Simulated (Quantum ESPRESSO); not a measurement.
# PbF2 (Fluorocronite): zone-centre phonons, part 2 of 4

Which modes does PbF2 (Fluorocronite) have at the zone centre?

Quantum ESPRESSO 7.5; DFT LDA, scalar-relativistic, plane waves, PseudoDojo norm-conserving pseudopotentials.

So far. Step 2 (A probe with smearing): A gap of 4.3 eV opens on this mesh, so the crystal is taken as an insulator; the start stands at -4.5 GPa. Step 4 (Self-consistent run for the response): The cell stands at -0.0030 GPa, close enough for phonons.

The database entry behind the starting cell differs from later determinations by our own check (0.1 to 0.3 % short, probably kX units), so it need not match the best structure at ambient conditions.

**5. Linear response at Γ**

At q = 0 one unit cell holds all displacements; symmetry groups them into irreducible representations that are solved one by one. The response to a field gives ε∞ and the Born charges, which polar modes need.

Contents of ph.in:

```
phonons
 &inputph
    prefix='x',
    outdir='./tmp',
    fildyn='g.dyn',
    tr2_ph=1.0d-18,
    epsil=.true.,
 /
0.000000000000 0.000000000000 0.000000000000
```

Command:

```console
$ OMP_NUM_THREADS=1 mpirun -n 4 ph.x -nk 4 -in ph.in > ph.out
```

Log:

```text
[banners, grids, parts of the stress and lines that vanish by symmetry left out]
[banner, memory and clock lines left out]
Program PHONON v.7.5

     ./tmp/x.save/

     IMPORTANT: XC functional enforced from input :
     Exchange-correlation= PW
                           (   1   4   0   0   0   0   0)
     Any further DFT definition will be discarded
     Please, verify this is what you really want

     G-vector sticks info

     Reading collected, re-writing distributed wavefunctions in ./tmp/

     Number and degeneracy of irreps per q-point
       N         xq(1)         xq(2)         xq(3)   N irreps
       1   0.000000000   0.000000000   0.000000000       3
        3   3   3

     Calculation of q =    0.0000000   0.0000000   0.0000000

     phonons

     bravais-lattice index     =            2
     lattice parameter (alat)  =      10.9814  a.u.
     unit-cell volume          =     331.0683 (a.u.)^3
     number of atoms/cell      =            3
     number of atomic types    =            2
     kinetic-energy cut-off    =      92.0000  Ry
     charge density cut-off    =     368.0000  Ry
     convergence threshold     =      1.0E-18
     beta                      =       0.7000
     number of iterations used =            4
     Exchange-correlation= PW
                           (   1   4   0   0   0   0   0)

     celldm(1)=   10.98144  celldm(2)=    0.00000  celldm(3)=    0.00000
     celldm(4)=    0.00000  celldm(5)=    0.00000  celldm(6)=    0.00000

     crystal axes: (cart. coord. in units of alat)
               a(1) = ( -0.5000  0.0000  0.5000 )
               a(2) = (  0.0000  0.5000  0.5000 )
               a(3) = ( -0.5000  0.5000  0.0000 )

     reciprocal axes: (cart. coord. in units 2 pi/alat)
               b(1) = ( -1.0000 -1.0000  1.0000 )
               b(2) = (  1.0000  1.0000  1.0000 )
               b(3) = ( -1.0000  1.0000 -1.0000 )

     Atoms inside the unit cell:

     Cartesian axes

     site n.  atom      mass           positions (alat units)
        1  Pb    207.2000   tau(    1) = (    0.00000    0.00000    0.00000  )
        2  F      18.9984   tau(    2) = (   -0.75000    0.75000    0.75000  )
        3  F      18.9984   tau(    3) = (   -0.25000    0.25000    0.25000  )

     Computing dynamical matrix for
                    q = (   0.0000000   0.0000000   0.0000000 )

     49 Sym.Ops. (with q -> -q+G )

     G cutoff = 1124.1040  (  39597 G-vectors)     FFT grid: ( 48, 48, 48)
     number of k points=    29
                       cart. coord. in units 2pi/alat
        k(    1) = (   0.0000000   0.0000000   0.0000000), wk =   0.0039062
        k(    2) = (  -0.1250000   0.1250000  -0.1250000), wk =   0.0312500
        k(    3) = (  -0.2500000   0.2500000  -0.2500000), wk =   0.0312500
        [... further k-points left out ...]

     PseudoPot. # 1 for Pb read from file:
     ./pseudo/Pb.upf
     Pseudo is Norm-conserving + core correction, Zval = 14.0
     Using radial grid of 1638 points,  6 beta functions with:
                l(1) =   0
                l(2) =   0
                l(3) =   1
                l(4) =   1
                l(5) =   2
                l(6) =   2

     PseudoPot. # 2 for F  read from file:
     ./pseudo/F.upf
     Pseudo is Norm-conserving + core correction, Zval =  7.0
     Using radial grid of  824 points,  5 beta functions with:
                l(1) =   0
                l(2) =   0
                l(3) =   1
                l(4) =   1
                l(5) =   2

     Mode symmetry, O_h (m-3m)  point group:

     Electric field:
     Dielectric constant
     Born effective charges as d Force / d E

     Atomic displacements:
     There are    3 irreducible representations

     Representation     1      3 modes -  To be done

     Representation     2      3 modes -  To be done

     Representation     3      3 modes -  To be done

     Alpha used in Ewald sum =   2.8000

     Electric Fields Calculation

      iter #   1   av.it.:   7.4
      thresh= 1.000E-02 alpha_mix =  0.700 |ddv_scf|^2 =  1.062E-07

      iter #   2   av.it.:  14.0
      thresh= 3.259E-05 alpha_mix =  0.700 |ddv_scf|^2 =  6.183E-08

      iter #   3   av.it.:  13.3
      thresh= 2.486E-05 alpha_mix =  0.700 |ddv_scf|^2 =  7.490E-11

      iter #   4   av.it.:  14.1
      thresh= 8.654E-07 alpha_mix =  0.700 |ddv_scf|^2 =  6.014E-13

      iter #   5   av.it.:  13.8
      thresh= 7.755E-08 alpha_mix =  0.700 |ddv_scf|^2 =  2.910E-14

      iter #   6   av.it.:  13.8
      thresh= 1.706E-08 alpha_mix =  0.700 |ddv_scf|^2 =  6.255E-17

      iter #   7   av.it.:  14.1
      thresh= 7.909E-10 alpha_mix =  0.700 |ddv_scf|^2 =  1.537E-18

      iter #   8   av.it.:  14.4
      thresh= 1.240E-10 alpha_mix =  0.700 |ddv_scf|^2 =  1.090E-20

     End of electric fields calculation

          Dielectric constant in cartesian axis

          (       3.444124003       0.000000000       0.000000000 )
          (       0.000000000       3.444124003      -0.000000000 )
          (       0.000000000      -0.000000000       3.444124003 )

          Effective charges (d Force / dE) in cartesian axis without acoustic sum rule applied (asr)

           atom    1  Pb    Mean Z*:        3.22650
      Ex  (        3.22650        0.00000        0.00000 )
      Ey  (        0.00000        3.22650       -0.00000 )
      Ez  (        0.00000       -0.00000        3.22650 )
           atom    2  F     Mean Z*:       -1.61312
      Ex  (       -1.61312       -0.00000        0.00000 )
      Ey  (       -0.00000       -1.61312       -0.00000 )
      Ez  (        0.00000       -0.00000       -1.61312 )
           atom    3  F     Mean Z*:       -1.61312
      Ex  (       -1.61312        0.00000        0.00000 )
      Ey  (        0.00000       -1.61312        0.00000 )
      Ez  (        0.00000        0.00000       -1.61312 )

          Effective charges Sum: Mean:        0.00026
              0.00026        0.00000        0.00000
              0.00000        0.00026       -0.00000
              0.00000       -0.00000        0.00026

          Effective charges (d Force / dE) in cartesian axis with asr applied:
           atom    1  Pb    Mean Z*:        3.22641
      E*x (        3.22641        0.00000        0.00000 )
      E*y (        0.00000        3.22641       -0.00000 )
      E*z (        0.00000       -0.00000        3.22641 )
           atom    2  F     Mean Z*:       -1.61320
      E*x (       -1.61320       -0.00000       -0.00000 )
      E*y (       -0.00000       -1.61320       -0.00000 )
      E*z (       -0.00000       -0.00000       -1.61320 )
           atom    3  F     Mean Z*:       -1.61320
      E*x (       -1.61320        0.00000        0.00000 )
      E*y (        0.00000       -1.61320        0.00000 )
      E*z (        0.00000        0.00000       -1.61320 )

     Representation #   1 modes #   1   2   3

     Self-consistent Calculation

      iter #   1   av.it.:   7.8
      thresh= 1.000E-02 alpha_mix =  0.700 |ddv_scf|^2 =  6.432E-07

      iter #   2   av.it.:  13.8
      thresh= 8.020E-05 alpha_mix =  0.700 |ddv_scf|^2 =  7.997E-09

      iter #   3   av.it.:  13.9
      thresh= 8.942E-06 alpha_mix =  0.700 |ddv_scf|^2 =  2.775E-11

      iter #   4   av.it.:  14.4
      thresh= 5.268E-07 alpha_mix =  0.700 |ddv_scf|^2 =  1.105E-13

      iter #   5   av.it.:  14.3
      thresh= 3.325E-08 alpha_mix =  0.700 |ddv_scf|^2 =  5.903E-16

      iter #   6   av.it.:  14.2
      thresh= 2.430E-09 alpha_mix =  0.700 |ddv_scf|^2 =  9.172E-18

[...]
End of self-consistent calculation

     Convergence has been achieved

     Representation #   2 modes #   4   5   6

     Self-consistent Calculation

[...]
End of self-consistent calculation

     Convergence has been achieved

     Representation #   3 modes #   7   8   9

     Self-consistent Calculation

      iter #   1   av.it.:   8.5
      thresh= 1.000E-02 alpha_mix =  0.700 |ddv_scf|^2 =  1.646E-06

      iter #   2   av.it.:  14.4
      thresh= 1.283E-04 alpha_mix =  0.700 |ddv_scf|^2 =  9.845E-07

      iter #   3   av.it.:  13.5
      thresh= 9.922E-05 alpha_mix =  0.700 |ddv_scf|^2 =  5.308E-10

      iter #   4   av.it.:  13.9
      thresh= 2.304E-06 alpha_mix =  0.700 |ddv_scf|^2 =  7.833E-12

      iter #   5   av.it.:  13.9
      thresh= 2.799E-07 alpha_mix =  0.700 |ddv_scf|^2 =  5.565E-14

      iter #   6   av.it.:  14.1
      thresh= 2.359E-08 alpha_mix =  0.700 |ddv_scf|^2 =  2.680E-16

      iter #   7   av.it.:  13.7
      thresh= 1.637E-09 alpha_mix =  0.700 |ddv_scf|^2 =  8.768E-19

     End of self-consistent calculation

     Convergence has been achieved

     Number of q in the star =    1
     List of q in the star:
          1   0.000000000   0.000000000   0.000000000

          Dielectric constant in cartesian axis

          (       3.444124003       0.000000000       0.000000000 )
          (       0.000000000       3.444124003      -0.000000000 )
          (       0.000000000      -0.000000000       3.444124003 )

          Effective charges (d Force / dE) in cartesian axis without acoustic sum rule applied (asr)

           atom    1  Pb    Mean Z*:        3.22650
      Ex  (        3.22650        0.00000        0.00000 )
      Ey  (        0.00000        3.22650       -0.00000 )
      Ez  (        0.00000       -0.00000        3.22650 )
           atom    2  F     Mean Z*:       -1.61312
      Ex  (       -1.61312       -0.00000        0.00000 )
      Ey  (       -0.00000       -1.61312       -0.00000 )
      Ez  (        0.00000       -0.00000       -1.61312 )
           atom    3  F     Mean Z*:       -1.61312
      Ex  (       -1.61312        0.00000        0.00000 )
      Ey  (        0.00000       -1.61312        0.00000 )
      Ez  (        0.00000        0.00000       -1.61312 )

          Effective charges Sum: Mean:        0.00026
              0.00026        0.00000        0.00000
              0.00000        0.00026       -0.00000
              0.00000       -0.00000        0.00026

          Effective charges (d Force / dE) in cartesian axis with asr applied:
           atom    1  Pb    Mean Z*:        3.22641
      E*x (        3.22641        0.00000        0.00000 )
      E*y (        0.00000        3.22641       -0.00000 )
      E*z (        0.00000       -0.00000        3.22641 )
           atom    2  F     Mean Z*:       -1.61320
      E*x (       -1.61320       -0.00000       -0.00000 )
      E*y (       -0.00000       -1.61320       -0.00000 )
      E*z (       -0.00000       -0.00000       -1.61320 )
           atom    3  F     Mean Z*:       -1.61320
      E*x (       -1.61320        0.00000        0.00000 )
      E*y (        0.00000       -1.61320        0.00000 )
      E*z (        0.00000        0.00000       -1.61320 )

     Diagonalizing the dynamical matrix

     q = (    0.000000000   0.000000000   0.000000000 )

 **************************************************************************
     freq (    1) =       0.013220 [THz] =       0.440983 [cm-1]
     freq (    2) =       0.013220 [THz] =       0.440983 [cm-1]
     freq (    3) =       0.013220 [THz] =       0.440983 [cm-1]
     freq (    4) =       3.933849 [THz] =     131.219084 [cm-1]
     freq (    5) =       3.933849 [THz] =     131.219084 [cm-1]
     freq (    6) =       3.933849 [THz] =     131.219084 [cm-1]
     freq (    7) =       7.847535 [THz] =     261.765601 [cm-1]
     freq (    8) =       7.847535 [THz] =     261.765601 [cm-1]
     freq (    9) =       7.847535 [THz] =     261.765601 [cm-1]
 **************************************************************************

     Mode symmetry, O_h (m-3m)  point group:

     freq (   1-   3) =          0.4  [cm-1]   --> T_1u G_15  G_4- I
     freq (   4-   6) =        131.2  [cm-1]   --> T_1u G_15  G_4- I
     freq (   7-   9) =        261.8  [cm-1]   --> T_2g G_25' G_5+ R
```

Elapsed: 6.3 min, on 4 MPI ranks of Intel Xeon Platinum 8259CL at 2.50GHz (Skylake/Cascade Lake), shared host; 25 min of CPU time.

Numbers from this step:

- miss of the charge sum rule: 2.60e-4 e
- largest acoustic frequency at the zone centre before the sum rule: 0.44 cm⁻¹
- highest optical zone-centre mode (no LO-TO term): 261.8 cm⁻¹
- lowest optical zone-centre mode: 131.2 cm⁻¹
- mean high-frequency dielectric constant: 3.444
- largest Born charge in size (third of the trace): 3.227 e

Born charge (rows field, columns displacement), before the sum rule (e), principal values of the symmetric part by kind of site:

```csv
atom,atoms with these values,low,middle,high,mean
Pb1,1,3.23,3.23,3.23,3.23
F2,2,-1.61,-1.61,-1.61,-1.61
```

In full for Pb1:

```
3.23 0.00 0.00
0.00 3.23 0.00
0.00 0.00 3.23
```

High-frequency dielectric tensor:

```
3.44 0.00 0.00
0.00 3.44 0.00
0.00 0.00 3.44
```

The acoustic modes at Γ come out as far as 0.4 cm⁻¹ from zero, where they should vanish, a small numerical error; the Born charges miss their sum rule by 2.6e-4 e, which is good.

**6. Modes with the sum rule**

A rigid shift of the crystal must cost nothing, but grids and finite bases break this; the acoustic sum rule is imposed before the matrix is diagonalised again. With Born charges the intensities follow, and the static dielectric tensor.

Contents of dynmat.in:

```
 &input
    fildyn='g.dyn',
    asr='simple',
    fileig='dynmat.eig',
    lperm=.true.,
 /
```

Command:

```console
$ dynmat.x -in dynmat.in > dynmat.out
```

Log:

```text
[banner, memory and clock lines left out]
Program DYNMAT v.7.5

     Reading Dynamical Matrix from file g.dyn
     ...Force constants read
     ...epsilon and Z* read
     A direction for q was not specified:TO-LO splitting will be absent

     Polarizability (A^3 units)
     multiply by 0.551053 for Clausius-Mossotti correction
         9.541890    0.000000    0.000000
         0.000000    9.541890   -0.000000
         0.000000   -0.000000    9.541890

     IR activities are in (D/A)^2/amu units

# mode   [cm-1]    [THz]      IR
    1      0.00    0.0000    0.0000
    2      0.00    0.0000    0.0000
    3      0.00    0.0000    0.0000
    4    131.25    3.9349    7.4797
    5    131.25    3.9349    7.4797
    6    131.25    3.9349    7.4797
    7    261.79    7.8482    0.0000
    8    261.79    7.8482    0.0000
    9    261.79    7.8482    0.0000

Electronic dielectric permittivity tensor (relative, adimensional)
         3.444124    0.000000    0.000000
         0.000000    3.444124   -0.000000
         0.000000   -0.000000    3.444124

 ... with zone-center polar mode contributions
        22.319655   -0.000000   -0.000000
        -0.000000   22.319655   -0.000000
        -0.000000   -0.000000   22.319655

[end of the log left out, with the tail of the file of modes that dynmat.x writes under the same name]
```

It took 0.61 s on 1 thread.

Read from the output:

| Property | Result |
| --- | --- |
| mean static dielectric constant | 22.32 |

Unit eigenvectors of the mass-weighted matrix after the sum rule; no LO-TO term. Modes at Γ, with each element's share of the kinetic energy:

```csv
mode,frequency (cm⁻¹),symmetry,Pb %,F %
1,0.0,acoustic,85,15
2,0.0,acoustic,84,16
3,0.0,acoustic,85,15
4,131.2,T1u,15,85
5,131.2,T1u,15,85
6,131.2,T1u,15,85
7,261.8,T2g,0,100
8,261.8,T2g,0,100
9,261.8,T2g,0,100
```

Displacements in mode 6 (131.2 cm⁻¹), the largest set to 1:
```
Pb1 -0.18 -0.01  0.00
F2   1.00  0.08  0.00
F3   1.00  0.08  0.00
```

Displacements in mode 9 (261.8 cm⁻¹), the largest set to 1:
```
Pb1  0.00  0.00  0.00
F2   1.00  0.01  0.00
F3  -1.00 -0.01  0.00
```

Degenerate modes summed, no LO-TO term. Infrared lines, with heights relative to the strongest:

```csv
position (cm⁻¹),lines merged,label,"IR intensity, relative"
131,3,T1u,100
262,3,T2g,0.0
```

Static dielectric tensor (ions relaxed, fixed cell):

```
22.32  0.00  0.00
 0.00 22.32  0.00
 0.00  0.00 22.32
```

The rule moves no optical mode by more than 0.1 cm⁻¹.

**7. The LO-TO splitting (1 0 0)**

A longitudinal polar mode sets up a macroscopic field that stiffens it; the term hangs on the direction from which q goes to zero.

Contents of dynmat.in:

```
 &input
    fildyn='g.dyn',
    asr='simple',
    fileig='dynmat.eig',
    q(1)=1.0,
    q(2)=0.0,
    q(3)=0.0,
 /
```

Command:

```console
$ dynmat.x -in dynmat.in > dynmat.out
```

Log:

```text
[banner, memory and clock lines left out]
Program DYNMAT v.7.5

     Reading Dynamical Matrix from file g.dyn
     ...Force constants read
     ...epsilon and Z* read

     Polarizability (A^3 units)
     multiply by 0.551053 for Clausius-Mossotti correction
         9.541890    0.000000    0.000000
         0.000000    9.541890   -0.000000
         0.000000   -0.000000    9.541890

     IR activities are in (D/A)^2/amu units

# mode   [cm-1]    [THz]      IR
    1     -0.00   -0.0000    0.0000
    2      0.00    0.0000    0.0000
    3      0.00    0.0000    0.0000
    4    131.25    3.9349    7.4797
    5    131.25    3.9349    7.4797
    6    261.79    7.8482    0.0000
    7    261.79    7.8482    0.0000
    8    261.79    7.8482    0.0000
    9    334.13   10.0169    7.4797

[end of the log left out, with the tail of the file of modes that dynmat.x writes under the same name]
```

The job ended after 0.6 s (1 thread).

This step gave:

| Quantity | Value |
| --- | --- |
| highest mode moved by the LO-TO term | 334.1 cm⁻¹ |

Zone-centre frequencies as printed; negative means imaginary. Modes:

```csv
mode,frequency (cm⁻¹)
1,0
2,0
3,0
4,131.2
5,131.2
6,261.8
7,261.8
8,261.8
9,334.1
```

The field moves one mode, from 131 to 334 cm⁻¹; the others stay.

**8. Ground state, volume × 0.94**

Bonds stiffen under compression, so frequencies follow the volume; the atoms are not relaxed anew.

Contents of scf.in:

```
 &control
    calculation='scf',
    prefix='x',
    outdir='./tmp',
    pseudo_dir='./pseudo',
    tprnfor=.true.,
    tstress=.true.,
 /
 &system
    ibrav=2,
    celldm(1)=10.75726397,
    nat=3,
    ntyp=2,
    ecutwfc=92.0,
    occupations='fixed',
    nbnd=16,
 /
 &electrons
    conv_thr=1.0d-12,
    mixing_beta=0.7,
    electron_maxstep=100,
 /
ATOMIC_SPECIES
 Pb    207.2000  Pb.upf
 F      18.9984  F.upf
ATOMIC_POSITIONS crystal
 Pb     0.000000000   0.000000000   0.000000000
 F      0.750000000   0.750000000   0.750000000
 F      0.250000000   0.250000000   0.250000000
K_POINTS automatic
 8 8 8 0 0 0
```

Command:

```console
$ OMP_NUM_THREADS=1 mpirun -n 4 pw.x -nk 4 -in scf.in > scf.out
```

Log:

```text
[banners, grids, parts of the stress and lines that vanish by symmetry left out]
[banner, memory and clock lines left out]
Program PWSCF v.7.5

[...]
kinetic-energy cutoff     =      92.0000  Ry
     charge density cutoff     =     368.0000  Ry
     scf convergence threshold =      1.0E-12
[...]
Exchange-correlation= SLA  PW   NOGX NOGC
                           (   1   4   0   0   0   0   0)
[...]
48 Sym. Ops., with inversion, found
[...]
number of k points=    29
[...]
End of self-consistent calculation
[...]
highest occupied, lowest unoccupied level (ev):     6.8686   11.0890
!    total energy              =    -238.99746107 Ry
[...]
convergence has been achieved in  14 iterations
[...]
atom    1 type  1   force =     0.00000000    0.00000000   -0.00000000
     atom    2 type  2   force =     0.00000000   -0.00000000    0.00000000
     atom    3 type  2   force =    -0.00000000    0.00000000   -0.00000000
     Total force =     0.000000     Total SCF correction =     0.000000
[...]
total   stress  (Ry/bohr**3)                   (kbar)     P=       63.09
[...]
XML data file, charge density, pseudopotentials, collected wavefunctions
```

Wall time 16 s (4 MPI ranks); 64 s of CPU time.

This step gave:

- volume per atom: 15.37 Å³
- pressure: 6.309 GPa
- gap on the k-mesh: 4.220 eV

[end of part 2 of 4]

[Host names and launcher messages were left out of these logs when they were recorded.]

[Logs are printed without paths, hosts, clocks, repeated set-up lines and the standing remarks that a program may print on its own settings, such as how far it seeks lower states.]

[Hosts, paths, dates, database ids (printed as entryN), source tags and the programs' standing remarks are cut or masked in the printed files.]
